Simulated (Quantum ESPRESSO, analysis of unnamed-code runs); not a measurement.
Records of electronic-structure calculations.

## SiO2 (P4_2/mnm):H_i (+1), modes by finite differences (Quantum ESPRESSO)

The cell holds 97 atoms: 32 Si, 64 O and 1 H. Cell: a = 9.957 Å, b = 9.957 Å, c = 11.868 Å, α = 53.4°, β = 53.4°, γ = 73.2°. It derives from SiO2. Nearest the centre at fractional (0.639, 0.736, 0.312): O81 at 0.88 Å, Si74 at 0.91 Å, O83 at 1.87 Å, H97 at 1.91 Å, O80 at 1.97 Å, O78 at 2.05 Å, O82 at 2.08 Å, Si85 at 2.11 Å. The cell carries charge +1.

| Item | Value |
| --- | --- |
| method | Quantum ESPRESSO plane-wave DFT, PBEsol, GBRV 1.5 PBEsol potentials; relaxation of all atoms of a defect supercell at fixed charge in a uniform background (and 2 further levels or steps) |
| program | Quantum ESPRESSO 7.5 and analysis of the unnamed code runs 0.2.0 |
| settings of one run | cutoff 612.256 eV, 264 bands, valence Si: 4.0, O: 6.0, H: 1.0 e, potential kinds Si: us, O: us, H: us |
| cost | 31 runs, 76 min in all on 4 MPI ranks of Arm Neoverse V1, shared host (the runs of this entry) |
| notes | The cell carries charge +1 in a uniform background. The program’s warnings: negative rho. Limits: harmonic modes at zero temperature, one cell at the zone centre, and PBEsol’s own bond lengths, which move frequencies by a few per cent; hydrogen in a bridge or a short hydrogen bond is strongly anharmonic, and modes on the outer displaced atoms depend on the cut. |
| atoms displaced | 5 |
| highest modes | 2948, 1299, 963, 761 cm⁻¹ |
| highest mode lies on | H97, share 0.94 |

The highest mode lies at 2948 cm⁻¹, with a share of 0.94 on H97. In the relaxed cell the nearest neighbours of H97 are O53 at 1.03 Å, O80 at 1.77 Å and O82 at 2.02 Å.

[Hosts, paths, dates, database ids (printed as entryN), source tags and the programs' standing remarks are cut or masked in the printed files.]
